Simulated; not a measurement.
# What Au2S (model cell, started as antifluorite) distorts into, part 2 of 2

Aim: this structure of Au2S (model cell, started as antifluorite) is to be tested for unstable modes, and one is followed downhill.

DFT PBE, scalar-relativistic, plane waves, PAW.

So far, highest frequency on the path or at a solved wavevector (cm⁻¹): step 2 (phonons on a q mesh) 195. Also lowest frequency on the path (cm⁻¹): step 2 -224.

The structure was built from a prototype and need not be the compound's stable phase.

## 4. The mode frozen in, largest atomic shift 0.45 Å

The atoms are moved along the unstable eigenvector, the largest shift by 0.45 Å, with the cell fixed.

input.yaml

```yaml
crystal:
  lattice:
    - [0.0, 3.1084805263, 3.1084805263]
    - [3.1084805263, 0.0, 3.1084805263]
    - [3.1084805263, 3.1084805263, 0.0]
  atoms:
    - { symbol: S, position: [0.1023644989, 0.0, 0.0] }
    - { symbol: Au, position: [0.2416691299, 0.25, 0.25] }
    - { symbol: Au, position: [0.7416691299, 0.75, 0.75] }
kpoints:
  mp_grid: { grid: [12, 12, 12] }
hamiltonian:
  xc: pbe
scf:
  occupations: { method: methfessel_paxton, width: 0.15 }
output:
  forces: true
  stress: true
  eigenvalues: true
```

Launch:

```console
> dft run input.yaml --threads 4 --pin off --max-ram 7168MiB --backend cpu --events-out ev --progress --plain --runs-dir out
```

Numbers of over 12 decimals in the logs are rounded to 6 here.

The log of the run:

```text
[...]
Crystal: 3 atoms, lattice volume = 60.072 Å³
Basis set: ecut = 420 eV, 1211 PW (Γ), exchange–correlation on 60×60×60 points (8 copies of the dense FFT grid, shifted against one another)
Bands: 27, of which v1, the nominal top of the filled ones, is band 22 counted from 1 (21 counted from 0)
Symmetry: 4 space group operations
[...]
k-points: 280 of 1728 (time reversal used)
[...]
k-point 0: bands = [... 18 lower, 11.2630, 11.3311, 13.0810, 13.3569, 13.8354, 17.1025, 17.9959, 18.1618, ... 1 higher]
  k-point 1: bands = [... 18 lower, 11.1672, 11.2398, 12.9635, 13.2734, 13.9572, 16.6221, 18.0282, 18.2165, ... 1 higher]
  k-point 2: bands = [... 18 lower, 10.9453, 11.0012, 12.5329, 13.2324, 14.1180, 16.1024, 18.3095, 18.4783, ... 1 higher]
  k-point 279: bands = [... 18 lower, 10.1917, 10.4092, 11.7081, 11.8369, 16.1440, 16.5671, 17.6841, 18.0420, ... 1 higher]
[key lines of the parts left out:]
SCF converged after 7 iterations
Free energy (F): -27199.645750 eV
Fermi energy:    13.497883 eV
P = ⅓ Tr σ = 4.7209 GPa (47.209 kbar)
```

Wall time 8.6 s (4 threads of Arm Neoverse V1, shared host); peak memory 0.66 GiB.

Numbers from this step:

* pressure: 4.721 GPa
* energy from the undistorted cell: -63.21 meV/atom

The energy, extrapolated to zero smearing, is -63.21 meV/atom against the undistorted cell.

The run ends at a pressure of 4.72 GPa, with forces up to 0.85 eV/Å.

## 5. Energy along the mode, all amplitudes (two of the runs are shown above)

An imaginary frequency means negative curvature, so the energy should fall and then rise again as anharmonic terms take over.

Numbers from this step:

* depth at the lowest point sampled: 63.21 meV/atom
* largest atomic shift at that point: 0.45 Å

The energy from the parent by largest atomic shift:

| largest atomic shift (Å) | energy from the parent (meV/atom) |
| --- | --- |
| 0.000 | 0 |
| 0.040 | -1.71 |
| 0.080 | -6.51 |
| 0.140 | -17.9 |
| 0.220 | -37.0 |
| 0.320 | -58.4 |
| 0.450 | -63.2 |
| 0.600 | -0.266 |

Displacement at unit largest shift by atom:

| atom | x (Å) | y (Å) | z (Å) | size |
| --- | --- | --- | --- | --- |
| S1 | 0.000 | 0.707 | 0.707 | 1.000 |
| Au2 | 0.000 | -0.058 | -0.058 | 0.082 |
| Au3 | 0.000 | -0.058 | -0.058 | 0.082 |

The lowest of the steps tried is at 0.45 Å, 63.2 meV/atom below the parent; the bottom of the well need not coincide with a step.

## 6. Relaxation from the frozen mode

Starting from the lowest point found, all atoms and the cell are let go, so that strain and other modes of the same symmetry can join in.

input.yaml, as its differences from that of step 4:

```diff
@@ -19 +19,6 @@
   eigenvalues: true
+relax:
+  adjacent_minimum: "off"
+  f_tol: 0.002
+  max_steps: 120
+  cell: { stress_tol: 0.03 }
```

The log of the run:

```text
[...]
Crystal: 3 atoms, lattice volume = 60.072 Å³
Basis set: ecut = 420 eV, 1211 PW (Γ), exchange–correlation on 60×60×60 points (8 copies of the dense FFT grid, shifted against one another)
Bands: 27, of which v1, the nominal top of the filled ones, is band 22 counted from 1 (21 counted from 0)
Symmetry: 4 space group operations
[...]
k-points: 280 of 1728 (time reversal used)
[...]
SCF iter   1: F=—  HF=-27199.645835 eV  |F-HF|=—  |Δ(HF+E_count)|=         —  Δρ=3.30e-3  dr2=4.62e-3  ethr=1.77e-3  ⟨swp⟩=5.1  Hψ=32244  notcnv=0
[...]
SCF iter   7: F=-27199.645750 eV  HF=-27199.645750 eV  |F-HF|=2.39e-8  |Δ(HF+E_count)|=   4.86e-7  S|Δr|=    0.00e0  Δρ=5.27e-6  dr2=1.61e-8  ethr=2.27e-10  ⟨swp⟩=7.9  Hψ=33341  notcnv=0
SCF 1 converged in 7 iterations: F = -27199.645750 eV  dr2 = 1.61e-8
[...]
relax step   1: F+E_penalty+E_count = -27199.64574985 eV  Δ(F+E_penalty+E_count) = +0.000e0 eV  max|allowed force component| = 8.304e-1 eV/Å  Δτ_max = 0.0000 Å  P = +4.721 GPa  Ω = 60.072 Å³  (7 SCF iters, dr2 threshold 1.00e-7 eV, accepted)
Crystal: 3 atoms, lattice volume = 64.551 Å³
Basis set: ecut = 420 eV, 1291 PW (Γ), exchange–correlation on 60×60×60 points (8 copies of the dense FFT grid, shifted against one another)
[...]
SCF iter   7: F=-27199.898681 eV  HF=-27199.898681 eV  |F-HF|=7.04e-9  |Δ(HF+E_count)|=   1.66e-7  S|Δr|=    0.00e0  Δρ=9.75e-6  dr2=1.26e-7  ethr=6.82e-10  ⟨swp⟩=5.0  Hψ=30123  notcnv=0
SCF 2 converged in 7 iterations: F = -27199.898681 eV  dr2 = 1.26e-7
relax step   2: F+E_penalty+E_count = -27199.89868136 eV  Δ(F+E_penalty+E_count) = -2.529e-1 eV  max|allowed force component| = 4.209e-1 eV/Å  Δτ_max = 0.1197 Å  P = -0.877 GPa  Ω = 64.551 Å³  energy of the carried Pulay correction = -1.057e-3 eV  (7 SCF iters, dr2 threshold 3.00e-7 eV, accepted)
Crystal: 3 atoms, lattice volume = 65.779 Å³
Basis set: ecut = 420 eV, 1287 PW (Γ), exchange–correlation on 60×60×60 points (8 copies of the dense FFT grid, shifted against one another)
[...]
SCF iter   7: F=-27200.026749 eV  HF=-27200.026749 eV  |F-HF|=1.13e-8  |Δ(HF+E_count)|=   3.74e-7  S|Δr|=    0.00e0  Δρ=9.21e-6  dr2=2.30e-8  ethr=6.82e-10  ⟨swp⟩=5.0  Hψ=30643  notcnv=0
SCF 3 converged in 7 iterations: F = -27200.026749 eV  dr2 = 2.30e-8
relax step   3: F+E_penalty+E_count = -27200.02674891 eV  Δ(F+E_penalty+E_count) = -1.281e-1 eV  max|allowed force component| = 5.476e-1 eV/Å  Δτ_max = 0.1949 Å  P = -0.556 GPa  Ω = 65.779 Å³  energy of the carried Pulay correction = -1.334e-3 eV  (7 SCF iters, dr2 threshold 3.00e-7 eV, accepted)
[... from here on, the SCF cycles and remarks between the steps are left out ...]
relax step   4: F+E_penalty+E_count = -27200.07491353 eV  Δ(F+E_penalty+E_count) = -4.816e-2 eV  max|allowed force component| = 6.954e-2 eV/Å  Δτ_max = 0.0556 Å  P = -0.871 GPa  Ω = 65.237 Å³  energy of the carried Pulay correction = -1.212e-3 eV  (6 SCF iters, dr2 threshold 3.00e-7 eV, accepted)
relax step   5: F+E_penalty+E_count = -27200.08319772 eV  Δ(F+E_penalty+E_count) = -8.284e-3 eV  max|allowed force component| = 2.144e-2 eV/Å  Δτ_max = 0.0286 Å  P = -0.134 GPa  Ω = 64.482 Å³  energy of the carried Pulay correction = -1.041e-3 eV  (6 SCF iters, dr2 threshold 3.00e-7 eV, accepted)
relax step   6: F+E_penalty+E_count = -27200.08340876 eV  Δ(F+E_penalty+E_count) = -2.110e-4 eV  max|allowed force component| = 2.083e-3 eV/Å  Δτ_max = 0.0047 Å  P = +0.085 GPa  Ω = 64.262 Å³  energy of the carried Pulay correction = -9.910e-4 eV  (5 SCF iters, dr2 threshold 1.34e-7 eV, accepted)
relax step   7: F+E_penalty+E_count = -27200.08342213 eV  Δ(F+E_penalty+E_count) = -1.338e-5 eV  max|allowed force component| = 2.280e-3 eV/Å  Δτ_max = 0.0009 Å  P = +0.017 GPa  Ω = 64.309 Å³  energy of the carried Pulay correction = -1.002e-3 eV  (4 SCF iters, dr2 threshold 5.46e-8 eV, accepted)
relax step   8: F+E_penalty+E_count = -27200.08342905 eV  Δ(F+E_penalty+E_count) = -6.910e-6 eV  max|allowed force component| = 6.916e-4 eV/Å  Δτ_max = 0.0003 Å  P = -0.002 GPa  Ω = 64.305 Å³  energy of the carried Pulay correction = -1.001e-3 eV  (4 SCF iters, dr2 threshold 5.40e-9 eV, accepted)
relax step   9: F+E_penalty+E_count = -27200.08523264 eV  Δ(F+E_penalty+E_count) = -1.804e-3 eV  max|allowed force component| = 1.402e-3 eV/Å  Δτ_max = 0.0000 Å  P = +0.033 GPa  Ω = 64.305 Å³  stress off target by 8.30e-2 GPa  SCF on the basis re-selected at this cell (its energy is not comparable with the rows above)  (9 SCF iters)
relax step  10: F+E_penalty+E_count = -27200.08524924 eV  Δ(F+E_penalty+E_count) = -1.660e-5 eV  max|allowed force component| = 2.983e-4 eV/Å  Δτ_max = 0.0009 Å  P = +0.002 GPa  Ω = 64.317 Å³  energy of the carried Pulay correction = -4.630e-6 eV  (5 SCF iters, dr2 threshold 1.72e-8 eV, accepted)
[...]
SCF iter   5: F=-27200.085254 eV  HF=-27200.085254 eV  |F-HF|=2.18e-11  |Δ(HF+E_count)|=  3.27e-11  S|Δr|=    0.00e0  Δρ=9.90e-8  dr2=6.14e-12  ethr=1.00e-12  ⟨swp⟩=6.0  Hψ=31954  notcnv=0
SCF 11 converged in 5 iterations: F = -27200.085254 eV  dr2 = 6.14e-12
relax step  11: F+E_penalty+E_count = -27200.08525368 eV  Δ(F+E_penalty+E_count) = -4.441e-6 eV  max|allowed force component| = 3.060e-4 eV/Å  Δτ_max = 0.0000 Å  P = +0.002 GPa  Ω = 64.317 Å³  stress off target by 7.08e-3 GPa  SCF on the basis re-selected at this cell (its energy is not comparable with the rows above)  (5 SCF iters)
[...]
SCF converged after 5 iterations
[...]
Free energy (F): -27200.085254 eV
[...]
Internal energy: -27200.085232 eV  (E = F + TS)
E sigma→0 (E₀):  -27200.085248 eV
Entropy (-TS):   -0.000022 eV (-0.007 meV/atom)
Fermi energy:    12.041047 eV
[...]
--- Forces (eV/Å), atoms counted from 1 ---
  atom   1  S     -0.00000000     0.00026160     0.00026160
  atom   2  Au    -0.00030603    -0.00013077    -0.00013077
  atom   3  Au     0.00030603    -0.00013077    -0.00013077
  max |Σ_I F_I| component: 5.82e-8 eV/Å
--- Stress (GPa, compression-positive) ---
        0.007083      -0.000000      -0.000000
       -0.000000      -0.000309       0.003286
       -0.000000       0.003286      -0.000309
  P = ⅓ Tr σ = 0.0022 GPa (0.022 kbar)
--- Band table (eV; the first three rows and the last of 280) ---
  k-point 0: bands = [... 18 lower, 9.9500, 10.3466, 10.5209, 11.5604, 12.9193, 15.6588, 17.0616, 18.1007, ... 1 higher]
  k-point 1: bands = [... 18 lower, 9.8951, 10.3139, 10.5271, 11.5978, 12.9186, 15.3837, 17.0864, 18.2998, ... 1 higher]
  k-point 2: bands = [... 18 lower, 9.7610, 10.2838, 10.4671, 11.6120, 12.9335, 14.9952, 17.2480, 18.5219, ... 1 higher]
  k-point 279: bands = [... 18 lower, 9.0038, 9.1065, 10.7109, 10.7478, 15.0748, 15.0836, 15.3057, 15.8577, ... 1 higher]
--- Relaxed structure (9 steps of the walk, 9 accepted, 2 SCFs on fresh bases) ---
  F+E_penalty+E_count = -27200.08525368 eV   max|allowed force component| = 3.060e-4 eV/Å   (the final SCF, on the basis selected at the relaxed cell)
  cell:  # Å, volume = 64.3165 Å³
    - [0, 3.327525, 3.327525]
    - [3.394858, 0.240386, 3.087139]
    - [3.394858, 3.087139, 0.240386]
  atoms:
    - { symbol: S, position: [0.171698, 0.0, 0.0] }
    - { symbol: Au, position: [0.168265, 0.288737, 0.288737] }
    - { symbol: Au, position: [0.745739, 0.711263, 0.711263] }
```

It took 1.9 min on 4 threads; peak memory 0.75 GiB; 7.6 min of CPU time.

Step by step:

| step | energy less that of the first step (eV) | largest force component (eV/Å) | pressure (GPa) | volume (Å³) |
| --- | --- | --- | --- | --- |
| 1 | 0.0000 | 0.8304 | 4.72 | 60.07 |
| 2 | -0.2529 | 0.4209 | -0.88 | 64.55 |
| 3 | -0.3810 | 0.5476 | -0.56 | 65.78 |
| 4 | -0.4292 | 0.0695 | -0.87 | 65.24 |
| 5 | -0.4374 | 0.0214 | -0.13 | 64.48 |
| 6 | -0.4377 | 0.0021 | 0.09 | 64.26 |
| 7 | -0.4377 | 0.0023 | 0.02 | 64.31 |
| 8 | -0.4377 | 0.0007 | 0.00 | 64.30 |
| 9* | -0.4395 | 0.0014 | 0.03 | 64.30 |
| 10 | -0.4395 | 0.0003 | 0.00 | 64.32 |
| 11* | -0.4395 | 0.0003 | 0.00 | 64.32 |

Relaxation steps marked * repeat the geometry before them on a plane-wave basis chosen anew for their cell, so energy and pressure can jump there.

The run keeps the 4 symmetry operations that it works with, so distortions that break them were not tested.

| conventional cell, symmetrised | before | after | change |
| --- | --- | --- | --- |
| a (Å) | 4.396 | 4.026 | -8.4 % |
| b (Å) | 6.217 | 6.790 | +9.2 % |
| c (Å) | 4.396 | 4.706 | +7.0 % |
| volume (Å³/atom) | 20.02 | 21.44 | +7.1 % |

The atoms that moved most (Å, as changes of fractional coordinates times the final cell):

| atom | dx | dy | dz | length |
| --- | --- | --- | --- | --- |
| S1 | 0.000 | 0.231 | 0.231 | 0.326 |
| Au2 | 0.263 | -0.115 | -0.115 | 0.309 |
| Au3 | -0.263 | -0.115 | -0.115 | 0.309 |

Final coordinates:

```xyz
3
Lattice="0.0000 3.3275 3.3275 3.3949 0.2404 3.0871 3.3949 3.0871 0.2404" Properties=species:S:1:pos:R:3 pbc="T T T"
S     0.0000    0.5713    0.5713
Au    1.9604    1.5207    1.5207
Au    4.8293    4.8482    4.8482
```

This step gave:

```yaml
pressure: 0.002155 GPa
volume_per_atom: 21.44 Å³
```

The distorted start has space group Imm2; the relaxation ends in Imm2.

## 7. The new phase in its own primitive cell

The relaxed structure is symmetrised, reduced to its primitive cell and relaxed tightly, as its phonons need.

input.yaml, the sections that differ from step 6:

```yaml
crystal:
  lattice:
    - [-2.0129581696, 3.3948575336, 2.3529155442]
    - [2.0129581696, -3.3948575336, 2.3529155442]
    - [2.0129581696, 3.3948575336, -2.3529155442]
  atoms:
    - { symbol: S, position: [0.8283020453, 0.8283020453, 0.0] }
    - { symbol: Au, position: [0.2542605695, 0.542997598, 0.7112629715] }
    - { symbol: Au, position: [0.8317346265, 0.542997598, 0.2887370285] }
relax:
  adjacent_minimum: "off"
  f_tol: 0.001
  max_steps: 60
  cell: { stress_tol: 0.01 }
# kpoints, hamiltonian, scf, output: as in step 6
```

The log of the run:

```text
[...]
Crystal: 3 atoms, lattice volume = 64.317 Å³
Basis set: ecut = 420 eV, 1279 PW (Γ), exchange–correlation on 64×64×64 points (8 copies of the dense FFT grid, shifted against one another)
Bands: 27, of which v1, the nominal top of the filled ones, is band 22 counted from 1 (21 counted from 0)
Symmetry: 4 space group operations
[...]
k-points: 280 of 1728 (time reversal used)
[...]
--- Relaxed structure (1 steps of the walk, 1 accepted, 1 SCFs on fresh bases) ---
[...]
cell:  # Å, volume = 64.3165 Å³
    - [-2.0129581696, 3.3948575336, 2.3529155442]
    - [2.0129581696, -3.3948575336, 2.3529155442]
    - [2.0129581696, 3.3948575336, -2.3529155442]
  atoms:
    - { symbol: S, position: [0.828302, 0.828302, 0.0] }
    - { symbol: Au, position: [0.2542605695, 0.542997598, 0.7112629715] }
    - { symbol: Au, position: [0.831735, 0.542998, 0.2887370285] }
[key lines of the parts left out:]
SCF converged after 6 iterations
Free energy (F): -27200.085254 eV
Fermi energy:    12.041046 eV
P = ⅓ Tr σ = 0.0022 GPa (0.022 kbar)
```

Elapsed: 26 s, on 4 threads; peak memory 0.73 GiB.

Little changed from the start: no atom moved by 0.005 Å and no cell edge by 0.1 %.

Numbers from this step:

| Property | Result |
| --- | --- |
| pressure | 0.002153 GPa |

The largest force component left is 0.37 meV/Å and the pressure is 0.002 GPa, within the tolerances set. The cell now holds 21.44 Å³/atom.

## 8. Modes of the new phase

A relaxed structure may still be a saddle point, so its zone-centre modes are computed. No field response is asked, since the mesh shows no gap.

input.yaml, as its differences from that of step 7:

```diff
@@ -16,9 +16,4 @@
 output:
-  forces: true
-  stress: true
   eigenvalues: true
-relax:
-  adjacent_minimum: "off"
-  f_tol: 0.001
-  max_steps: 60
-  cell: { stress_tol: 0.01 }
+phonons:
+  method: dfpt
```

The log of the run:

```text
zone centre: on kpoints.mp_grid the ground state, and the responses unless they are solved on pairs of k-points, stand on 476 of the mesh's 1728 k-points, reduced under 2 symmetry operations, with k and −k counted as one. Each operation leaves every solved displacement unchanged or reverses it
[...]
Crystal: 3 atoms, lattice volume = 64.317 Å³
Basis set: ecut = 420 eV, 1279 PW (Γ), exchange–correlation on 64×64×64 points (8 copies of the dense FFT grid, shifted against one another)
Bands: 27, of which v1, the nominal top of the filled ones, is band 22 counted from 1 (21 counted from 0)
Symmetry: 4 space group operations
k-points: 476 of 1728 (irreducible under 2 space group operations, time reversal used)
[...]
SCF iter   1: F=—  HF=-27200.084027 eV  |F-HF|=—  |Δ(HF+E_count)|=         —  Δρ=2.32e-3  dr2=3.01e-3  ethr=1.77e-3  ⟨swp⟩=5.1  Hψ=54261  notcnv=0
[...]
SCF iter   9: F=-27200.085254 eV  HF=-27200.085254 eV  |F-HF|=1.46e-11  |Δ(HF+E_count)|=  5.38e-10  S|Δr|=    0.00e0  Δρ=9.47e-8  dr2=6.02e-12  ethr=1.00e-12  ⟨swp⟩=7.9  Hψ=70954  notcnv=0
SCF 1 converged in 9 iterations: F = -27200.085254 eV  dr2 = 6.02e-12
[...]
DFPT response loops at Γ: preconditioner auto → Kerker (q_TF=auto, 2.561 Å⁻¹) (partly filled bands, converged f_vac=0.059); β = 1.00, the filter's whole step (`scf.mixing.beta` (0.50) is not read by the response loops under this deck's `scf.mixing.preconditioner`; to damp them name `kerker` or `kerker_dos`, under which they read `scf.mixing.beta`, and type it under 1.00, their step now; both keys bind the ground state too); Broyden in place of MSR1
SCF converged after 9 iterations
[...]
Free energy (F): -27200.085254 eV
[...]
Internal energy: -27200.085232 eV  (E = F + TS)
E sigma→0 (E₀):  -27200.085248 eV
Entropy (-TS):   -0.000022 eV (-0.007 meV/atom)
Fermi energy:    12.041047 eV
[...]
--- Band table (eV; the first three rows and the last of 476) ---
  k-point 0: bands = [... 18 lower, 9.9500, 10.3466, 10.5209, 11.5604, 12.9193, 15.6588, 17.0616, 18.1007, ... 1 higher]
  k-point 1: bands = [... 18 lower, 9.8951, 10.3139, 10.5271, 11.5978, 12.9186, 15.3837, 17.0864, 18.2998, ... 1 higher]
  k-point 2: bands = [... 18 lower, 9.7610, 10.2838, 10.4671, 11.6120, 12.9335, 14.9952, 17.2480, 18.5219, ... 1 higher]
  k-point 475: bands = [... 18 lower, 9.2877, 9.8200, 10.1732, 10.7768, 12.9043, 15.0850, 16.5739, 19.9043, ... 1 higher]
--- Phonons (Γ-DFPT): 6 representative perturbations + reference, on 476 of 1728 k-points (Σ response iterations 18) ---
  k mesh reduced under 2 symmetry operations, with k and −k counted as one. Each operation leaves every solved displacement unchanged or reverses it
  ASR residual: 4.673e-5 → 0.000e0 eV/Å²; symmetrization residual: 7.534e-6 eV/Å²
  ASR residual per site (eV/Å²): 1.45e-5 4.67e-5 4.67e-5
  Γ frequencies (cm⁻¹): -220.81 0.00 0.00 0.00 25.50 31.42 80.45 232.17 272.41
  non-analytic LO–TO correction: not included (Born effective charges unavailable; polar crystals: no LO–TO splitting at Γ)
```

Elapsed: 2.4 min, on 4 threads; peak memory 2.1 GiB; 9.3 min of CPU time.

This step gave:

```
sum-rule residual before enforcement                    : 4.67e-5 eV/Å²
point group                                             : mm2
highest optical mode at the zone centre (no LO-TO term) : 272.4 cm⁻¹
lowest optical zone-centre mode                         : -220.8 cm⁻¹
```

Patterns of degenerate modes are one choice out of their space. Modes at Γ, with each element's share of the kinetic energy (negative means imaginary):

| mode | frequency (cm⁻¹) | symmetry | S % | Au % |
| --- | --- | --- | --- | --- |
| 1 | -220.8 | B1 | 92 | 8 |
| 2 | 0.0 | acoustic | 8 | 92 |
| 3 | 0.0 | acoustic | 8 | 92 |
| 4 | 0.0 | acoustic | 8 | 92 |
| 5 | 25.5 | A2 | 0 | 100 |
| 6 | 31.4 | B2 | 5 | 95 |
| 7 | 80.5 | A1 | 8 | 92 |
| 8 | 232.2 | A1 | 84 | 16 |
| 9 | 272.4 | B2 | 88 | 12 |

Displacements in mode 1 (-220.8 cm⁻¹), the largest set to 1:
```
S1   1.00  0.00  0.00
Au2 -0.08  0.00  0.00
Au3 -0.08  0.00  0.00
```

Displacements in mode 5 (25.5 cm⁻¹), the largest set to 1:
```
S1   0.00  0.00  0.00
Au2 -1.00  0.00  0.00
Au3  1.00  0.00  0.00
```

Before it was imposed, the acoustic sum rule was missed by 4.7e-5 eV/Å². Small misses are needed for a sound result but don't prove that mesh and cutoff are converged. The lowest optical mode is imaginary, 220.8i cm⁻¹, so the energy falls along it.

## 9. Results

```
unstable mode of the parent                                                      : q = (0, 0, 0), 224i cm⁻¹
depth at the lowest point sampled                                                : 63.2 meV/atom
largest atomic shift at that point                                               : 0.45 Å
space group reached (within 0.01 Å)                                              : Imm2
energy gained over the parent (first relaxation, on the mesh of the frozen mode) : 210 meV/atom
volume per atom, phase reached                                                   : 21.4 Å³
lowest optical zone-centre mode, phase reached                                   : -221 cm⁻¹
highest optical mode at the zone centre (no LO-TO term), phase reached           : 272 cm⁻¹
```

In words: Along this mode the structure falls into Imm2, 210 meV/atom below the parent. At the parent's cell the well is 63.21 meV/atom deep on the steps tried, with its lowest point at a shift of 0.45 Å. Relaxing atoms and cell changes the gain by +146.47 meV/atom against the lowest step (energies at zero smearing). Most of the total comes from this relaxation. The new phase still has an imaginary mode at the zone centre of its cell, so it is a saddle point on the way to a lower structure. Of the 3 patterns followed to their end from this parent, this one ends 34.3 meV/atom above the lowest, I4mm. Each path keeps the symmetry of its pattern, so a lower phase may lie along a pattern not tried. With no gap, or one that is small against the smearing, the frequencies hang on the k mesh and the smearing, most of all near Kohn anomalies. Spin-orbit coupling is left out, which can matter for the heavy elements here. The starting cell was built on a prototype and not taken from a measurement, so the phase need not exist.

[Logs are printed without paths, hosts, clocks, repeated set-up lines and the standing remarks that a program may print on its own settings, such as how far it seeks lower states.]

[Hosts, paths, dates, database ids (printed as entryN), source tags and the programs' standing remarks are cut or masked in the printed files.]
